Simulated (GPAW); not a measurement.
# rock-salt (TiN)₁₋ₓ(TaN)ₓ at x = 1: the N K absorption edge, part 2 of 2

What does the N K edge look like in rock-salt (TiN)₁₋ₓ(TaN)ₓ at x = 1?

GPAW 26.7.0; X-ray absorption from dipole matrix elements to empty bands, plane-wave PAW LDA.

So far. Step 2 (The field without a hole): The mesh shows no gap, so the system is treated as a metal and the core electron is put at the Fermi level (neutral cell).

## (4) Spectrum with XCH, N atom 2

The holes are 6.1 Å apart. In GPAW the data set carries the hole's charge, so charge=0 means a charged cell and charge=-1 a neutral one. The excited electron is kept in the cell, where it fills the lowest empty states and screens the hole. After the field has converged, empty bands are computed with the density fixed and the dipole matrix elements are summed.

The absorber has 6 Ta at 2.17 Å (octahedral).

Input file xas.py:

```python
import numpy as np
from ase import Atoms
from ase.parallel import parprint, paropen
from gpaw import GPAW, PW, FermiDirac, Mixer, MixerDif, setup_paths
from gpaw.test import gen
setup_paths.insert(0, '.')
gen('N', name='fch1s', xcname='LDA', corehole=(1, 0, 1), write_xml=True)
from gpaw.mpi import world
world.barrier()

atoms = Atoms('TaNTaNTaNTaNTaNTaNTaNTaN',
    cell=[[0, 4.34, 4.34],
     [4.34, 0, 4.34],
     [4.34, 4.34, 0]],
    scaled_positions=[[0, 0, 0],
     [0.75, 0.25, 0.25],
     [0, 0, 0.5],
     [0.75, 0.25, 0.75],
     [0, 0.5, 0],
     [0.75, 0.75, 0.25],
     [0, 0.5, 0.5],
     [0.75, 0.75, 0.75],
     [0.5, 0, 0],
     [0.25, 0.25, 0.25],
     [0.5, 0, 0.5],
     [0.25, 0.25, 0.75],
     [0.5, 0.5, 0],
     [0.25, 0.75, 0.25],
     [0.5, 0.5, 0.5],
     [0.25, 0.75, 0.75]],
    pbc=True)
atoms.calc = calc = GPAW(legacy_gpaw=True, mode=PW(500, force_complex_dtype=True), xc='LDA', setups={1: 'fch1s'},
    kpts={'size': (5, 5, 5), 'gamma': True}, occupations=FermiDirac(0.1),
    charge=-1, mixer=Mixer(0.1, 5, 50), maxiter=150,
    convergence={'density': 0.0001, 'eigenstates': 1e-6}, txt='scf.txt')
energy = atoms.get_potential_energy() + calc.get_reference_energy()
ef = calc.get_fermi_level()
out = dict(energy=energy, fermi=ef, forces=atoms.get_forces().tolist())
parprint(f'all-electron energy {energy:.4f} eV, Fermi level {ef:.4f} eV')
ev = np.array([[calc.get_eigenvalues(k, s) for k in range(len(calc.get_ibz_k_points()))] for s in range(calc.get_number_of_spins())])
out['homo'], out['lumo'], out['counts'] = ev[ev < ef].max(), ev[ev > ef].min(), sorted(set((ev < ef).sum((0, 2)).tolist()))
out['filled'] = (ev[:, 0] < ef).sum(1).tolist()

from ase.units import Ha
from gpaw.xas import dipole_matrix_elements
nb = int(calc.get_number_of_electrons() / 2) + 126
top, nb = nb, nb + 8 + nb // 12
nscf = calc.fixed_density(kpts={'size': (6, 6, 6), 'gamma': True}, nbands=nb,
    convergence={'bands': top, 'eigenstates': 5e-3}, maxiter=60, txt='nscf.txt')
cell = atoms.cell.array
ops = [cell.T @ U.T @ np.linalg.inv(cell.T) for U in nscf.wfs.kd.symmetry.op_scc]
E = np.arange(-6, 30, 0.1)
fwhm = np.interp(E, [4, 25], [0.9, 3.5])
Y, X, zero, highest = 0, 0, 1e9, 1e9
for spin in range(nscf.get_number_of_spins()):
    wfs = nscf.wfs
    mine = wfs.bd.get_slice()  # this rank's bands
    A = dipole_matrix_elements(wfs.setups[1])
    eps = np.zeros((wfs.kd.nibzkpts, nb))
    d = np.zeros((3, A.shape[1], wfs.kd.nibzkpts, nb), complex)
    for kpt in wfs.kpt_u:
        if kpt.s == spin and 1 in kpt.P_ani:
            eps[kpt.k, mine] = kpt.eps_n * Ha
            d[:, :, kpt.k, mine] = (kpt.weight * wfs.nspins / 2) ** 0.5 * np.inner(A, kpt.P_ani[1])
    world.sum(eps)
    world.sum(d)
    T = np.einsum('amkn,bmkn->abkn', d, d.conj()).real
    T = sum(np.einsum('ai,ijkn,bj->abkn', R, T, R) for R in ops) / len(ops)
    empty = eps > ef
    zero, highest = min(zero, eps[empty].min()), min(highest, eps[:, top - 1].min())
    lines = [(eps, T, empty)] if spin == 0 else lines + [(eps, T, empty)]
for eps, T, empty in lines:
    f = np.einsum('aakn->akn', T).reshape(3, -1)
    x = eps.ravel() - zero
    w = np.interp(x, E, fwhm) / 2.35482
    g = np.exp(-0.5 * ((E[:, None] - x) / w) ** 2) / (w * (2 * np.pi) ** 0.5)
    Y = Y + (f * empty.ravel()) @ g.T
    X = X + (f * ~empty.ravel()) @ g.T
out.update(E=E.round(2).tolist(), xas=Y.tolist(), xes=X.tolist(), zero=zero, valid=highest - zero, nk=len(eps), nb=nb)
for i in range(0, len(E), 10):
    parprint(f'{E[i]:7.2f}', *(f'{v:10.3e}' for v in Y[:, i]))
import json
with paropen('out.json', 'w') as f:
    json.dump(out, f)
```

The run is started by

```bash
OMP_NUM_THREADS=1 mpirun -n 4 gpaw python xas.py
```

Numbers of over 12 decimals in the logs are rounded to 6 here.

Output:

```text
Input parameters:
  charge: -1
  convergence: {density: 0.0001,
                eigenstates: 1e-06}
  kpts: {gamma: True,
         size: (5, 5, 5)}
  maxiter: 150
  mixer: {backend: pulay,
          beta: 0.1,
          method: separate,
          nmaxold: 5,
          weight: 50}
  mode: {ecut: 500.0,
         force_complex_dtype: True,
         name: pw}
  occupations: {fixmagmom: False,
                name: fermi-dirac,
                width: 0.1}
  setups: {1: fch1s}

Initialize ...

[... PAW data sets ...]

Reference energy: -3402728.811954  # eV

Spin-paired calculation

[... convergence settings ...]
Symmetries present (total): 8
  [... symmetry matrices ...]

125 k-points: 5 x 5 x 5 Monkhorst-Pack grid
18 k-points in the irreducible part of the Brillouin zone
       k-points in crystal coordinates                weights
   0:     0.00000000    0.00000000    0.00000000          1/125
   1:     0.00000000    0.20000000    0.20000000          2/125
   2:     0.00000000    0.40000000    0.40000000          2/125
   3:     0.20000000   -0.40000000   -0.40000000          4/125
   4:     0.20000000    0.20000000    0.00000000          4/125
   5:     0.20000000    0.20000000    0.20000000          8/125
   6:     0.20000000    0.40000000   -0.40000000          8/125
   7:     0.20000000    0.40000000    0.20000000          8/125
   8:     0.20000000    0.40000000    0.40000000          8/125
   9:     0.40000000   -0.20000000   -0.40000000          8/125
          ...
  17:     0.40000000    0.40000000    0.40000000          8/125

Wave functions: Plane wave expansion
  Cutoff energy: 500.000 eV
  Number of coefficients (min, max): 4111, 4161
  Pulay-stress correction: 0.000000 eV/Ang^3 (de/decut=0.000000)
  Using FFTW library
  Wavefunction extrapolation:
    Improved wavefunction reuse through dual PAW basis

Occupation numbers: Fermi-Dirac:
  width: 0.1000  # eV

Eigensolver
   Davidson(niter=2)

Densities:
  Coarse grid: 32*32*32 grid
  Fine grid: 64*64*64 grid
  Total Charge: 0.000000

Density mixing:
  Method: separate
  Backend: pulay
  Linear mixing parameter: 0.1
  old densities: 5
  Width of damping distribution: 1.1
  Damping of long wavelength oscillations: 50

[... Hamiltonian set-up ...]
Number of atoms: 16
Number of atomic orbitals: 136
Number of bands in calculation: 91
Number of valence electrons: 145
Bands to converge: occupied

... initialized

Initializing position-dependent things.

Density initialized from atomic densities
Creating initial wave functions:
  91 bands from LCAO basis set

                           N
                    N
                      N

               N    Ta    N
              Ta   N
               Ta   N
        Ta    N    Ta

            Ta
              Ta
       Ta

Atomic positions and initial magnetic moments

Positions:
   0 Ta     0.000000    0.000000    0.000000    ( 0.0000,  0.0000,  0.0000)
   1 N      2.170000    4.340000    4.340000    ( 0.0000,  0.0000,  0.0000)
   2 Ta     2.170000    2.170000    0.000000    ( 0.0000,  0.0000,  0.0000)
   3 N      4.340000    6.510000    4.340000    ( 0.0000,  0.0000,  0.0000)
   4 Ta     2.170000    0.000000    2.170000    ( 0.0000,  0.0000,  0.0000)
   5 N      4.340000    4.340000    6.510000    ( 0.0000,  0.0000,  0.0000)
   6 Ta     4.340000    2.170000    2.170000    ( 0.0000,  0.0000,  0.0000)
[...]
13 N      4.340000    2.170000    4.340000    ( 0.0000,  0.0000,  0.0000)
  14 Ta     4.340000    4.340000    4.340000    ( 0.0000,  0.0000,  0.0000)
  15 N      6.510000    4.340000    4.340000    ( 0.0000,  0.0000,  0.0000)

Unit cell:
           periodic     x           y           z      points  spacing
  1. axis:    yes    0.000000    4.340000    4.340000    32     0.1566
  2. axis:    yes    4.340000    0.000000    4.340000    32     0.1566
  3. axis:    yes    4.340000    4.340000    0.000000    32     0.1566

  Lengths:   6.137687   6.137687   6.137687
  Angles:   60.000000  60.000000  60.000000

Effective grid spacing dv^(1/3) = 0.1709

iter:   1  -206.918716
iter:   2  -196.617722   -0.51  -1.03
iter:   3  -188.051066   -0.11  -1.15
iter:   4  -188.117106   -0.90  -1.47
iter:   5  -188.148436   -1.58  -1.56
iter:   6  -188.183255c  -1.34  -1.67
iter:   7  -188.082577   -2.19  -2.33
iter:   8  -188.080673   -3.05  -2.38
iter:   9  -188.063196c  -2.57  -2.46
iter:  10  -188.061732c  -3.77  -2.94
iter:  11  -188.061108c  -3.58  -3.01
iter:  12  -188.060338c  -4.53  -3.24
iter:  13  -188.060292c  -4.36  -3.47
iter:  14  -188.060297c  -4.87  -3.46
iter:  15  -188.060209c  -5.50  -3.80
iter:  16  -188.060245c  -5.46  -3.84
iter:  17  -188.060243c  -6.13c -4.58c

Converged after 17 iterations.

Dipole moment: (-0.193606, 0.000000, 0.000000) |e|*Ang

Energy contributions relative to reference atoms: (reference = -3402728.811954)

Kinetic:       +162.717190
Potential:     -154.371015
External:        +0.000000
XC:            -193.665492
Entropy (-ST):   -0.186707
Local:           -2.647572
SIC:             +0.000000
--------------------------
Free energy:   -188.153596
Extrapolated:  -188.060243

Showing only first 2 kpts
 Kpt  Band  Eigenvalues  Occupancy
  0    70     15.90109    1.52571
  0    71     15.90109    1.52571
  0    72     17.43935    0.00000
  0    73     17.59160    0.00000

  1    70     16.07380    0.72769
  1    71     16.37507    0.05470
  1    72     16.85882    0.00045
[...]
Fermi level: 16.01793

No gap
No difference between direct/indirect transitions

Forces in eV/Ang:
  0 Ta   -0.93751    0.00000    0.00000
  1 N     0.00000    0.00000    0.00000
  2 Ta    0.00000    0.93751    0.00000
  3 N    -0.00000    0.00000    0.00000
  4 Ta    0.00000    0.00000    0.93751
  5 N    -0.00000    0.00000    0.00000
  6 Ta    0.00000   -0.00000   -0.00000
[...]
13 N    -0.00000   -0.00000    0.00000
 14 Ta    0.93751    0.00000    0.00000
 15 N    -0.00000    0.00000    0.00000
Scalar-relativistic atomic LDA calculation for N (Nitrogen, Z=7)
Core hole in 1s state (1s occupation: 1.0)
300 radial gridpoints.
|------------------------------------------------|
|------------------------------------------------|
[... the atom generator's iteration count ...]

Energy contributions:
-------------------------
Kinetic:      +38.530757
XC:            -4.452581
Potential:    -72.816894
-------------------------
Total:        -38.738717

state      eigenvalue         ekin         rmax
-----------------------------------------------
1s^1.0 :   -16.643762    23.347388        0.145
2s^2.0 :    -1.332146     3.154276        0.915
2p^3.0 :    -0.925852     2.958273        0.782
-----------------------------------------------
(units: Bohr and Hartree)

Generating PAW setup
Kinetic energy of the core from tauc = 23.362075
Cutoffs:
rc(s)=1.140
rc(p)=1.000
rc(d)=1.090
rc(vbar)=1.120
rc(comp)=1.090
rc(nct)=1.140

Kinetic energy of the core states: 23.347388
Charge: 1.0
Core electrons: 1.0
Valence electrons: 5.0
Pseudo-core charge: 0.003881
Shape function alpha=8.417
Pseudo-electron charge 4.904142
state    eigenvalue         norm
--------------------------------
2s(2) :    -1.332146     1.098259
*s    :    -0.332146
2p(3) :    -0.925852     0.901248
*p    :     0.074148
*d    :     0.000000
--------------------------------

Diagonalizing with gridspacing h=0.050

state   all-electron     PAW
-------------------------------
2s:      -1.332146    -1.333594
2p:      -0.925852    -0.929974
*d:                   -0.063788
*f:                   -0.013854
-------------------------------
all-electron energy -3402916.8722 eV, Fermi level 16.0179 eV
[...]
27.00  1.621e-04  1.621e-04  1.621e-04
  28.00  1.843e-04  1.843e-04  1.843e-04
  29.00  1.727e-04  1.727e-04  1.727e-04
```

The job ended after 6.1 min (4 MPI ranks of Intel Xeon at 2.50GHz (Skylake/Cascade Lake), shared host; peak memory 0.57 GiB; 24 min of CPU time).

The N K spectrum, N atom 2, excited-electron core hole (neutral cell) (energy from the lowest empty level; intensity scaled to a mean of 1 over the first 20 eV):

| E (eV) | intensity |
| --- | --- |
| -2.0 | 0.00 |
| -1.5 | 0.00 |
| -1.0 | 0.00 |
| -0.5 | 0.06 |
| 0.0 | 0.50 |
| 0.5 | 1.40 |
| 1.0 | 2.03 |
| 1.5 | 2.40 |
| 2.0 | 1.96 |
| 2.5 | 1.24 |
| 3.0 | 1.04 |
| 3.5 | 1.12 |
| 4.0 | 1.28 |
| 4.5 | 1.27 |
| 5.0 | 1.50 |
| 5.5 | 1.65 |
| 6.0 | 2.00 |
| 6.5 | 2.26 |
| 7.0 | 1.97 |
| 7.5 | 1.64 |
| 8.0 | 1.53 |
| 8.5 | 1.30 |
| 9.0 | 1.04 |
| 9.5 | 1.07 |
| 10.0 | 1.20 |
| 10.5 | 1.13 |
| 11.0 | 0.89 |
| 11.5 | 0.63 |
| 12.0 | 0.47 |
| 12.5 | 0.42 |
| 13.0 | 0.43 |
| 13.5 | 0.45 |
| 14.0 | 0.47 |
| 14.5 | 0.50 |
| 15.0 | 0.53 |
| 15.5 | 0.54 |
| 16.0 | 0.50 |
| 16.5 | 0.39 |
| 17.0 | 0.27 |
| 17.5 | 0.17 |
| 18.0 | 0.13 |
| 18.5 | 0.14 |
| 19.0 | 0.19 |
| 19.5 | 0.26 |
| 20.0 | 0.33 |
| 20.5 | 0.39 |
| 21.0 | 0.42 |
| 21.5 | 0.44 |
| 22.0 | 0.47 |
| 22.5 | 0.51 |
| 23.0 | 0.58 |
| 23.5 | 0.66 |
| 24.0 | 0.74 |
| 24.5 | 0.82 |
| 25.0 | 0.89 |
| 25.5 | 0.97 |
| 26.0 | 1.07 |
| 26.5 | 1.20 |
| 27.0 | 1.34 |
| 27.5 | 1.45 |
| 28.0 | 1.52 |
| 28.5 | 1.51 |
| 29.0 | 1.42 |
| 29.5 | 1.27 |

Main maxima below 24 eV (height): 1.5 eV (2.40), 6.5 eV (2.26), 10.1 eV (1.20) and 15.4 eV (0.55). A K edge sees empty p states; the first features are N p mixed into the empty d states of the Ta neighbours, and the broad ones above probably into the cations' higher empty bands.

The total-energy difference is 402.97 eV. One term is added: -7.76 eV, since the hole is spin-paired here and a spin-polarised one costs that much less in the free atom (computed apart). The photon energy is then 395.21 eV. The functional leaves an error in such absolute values: in the free atom LDA prices this hole 3.5 eV below PBE (computed apart), and PBE is itself good to a few eV.

## (5) Results

```yaml
absorber_and_edge: N K, atom 2 of the ground-state input (counted from 1)
surroundings: 6 Ta at 2.17 Å (octahedral)
highest_intensity_below_16_ev: 1.5 eV above the zero, height 2.40
photon_energy_of_the_zero_with_the_added_terms: 395.2 eV (raw 403.0 eV; LDA puts this hole about 4 eV below PBE, itself good to a few eV)
```

What this shows: The N K edge of atom 2, with 6 Ta at 2.17 Å (octahedral), has its highest intensity of the first 16 eV at 1.5 eV above the zero, near 397 eV in photon energy (LDA puts this hole about 4 eV below PBE, itself good to a few eV), 2.4 times the mean level of the first 20 eV (Gaussian full width 0.9 eV up to 4 eV, rising linearly to 3.5 eV at 25 eV). The holes are only 6.1 Å apart, so the shape is probably not converged with cell size; no larger cell was run here. Lifetime broadening is put in by hand, and intensities beyond about 20 eV depend on it and on the partial waves; weight that the partial waves miss at high energy is lost.

[Banner, clock and machine lines of the logs are left out without a mark of their own.]

[Logs are printed without paths, hosts, clocks, repeated set-up lines and the standing remarks that a program may print on its own settings, such as how far it seeks lower states.]

[Hosts, paths, dates, database ids (printed as entryN), source tags and the programs' standing remarks are cut or masked in the printed files.]

[Lists of maxima count a maximum above −3 eV only where it reaches 4 % of the highest in the window and stands out from its surroundings by 2 % of it (1.5 % where it reaches 55 %); shoulders and weaker maxima are passed over, and of the rest the first, up to two pre-edge ones and the few strongest are named.]
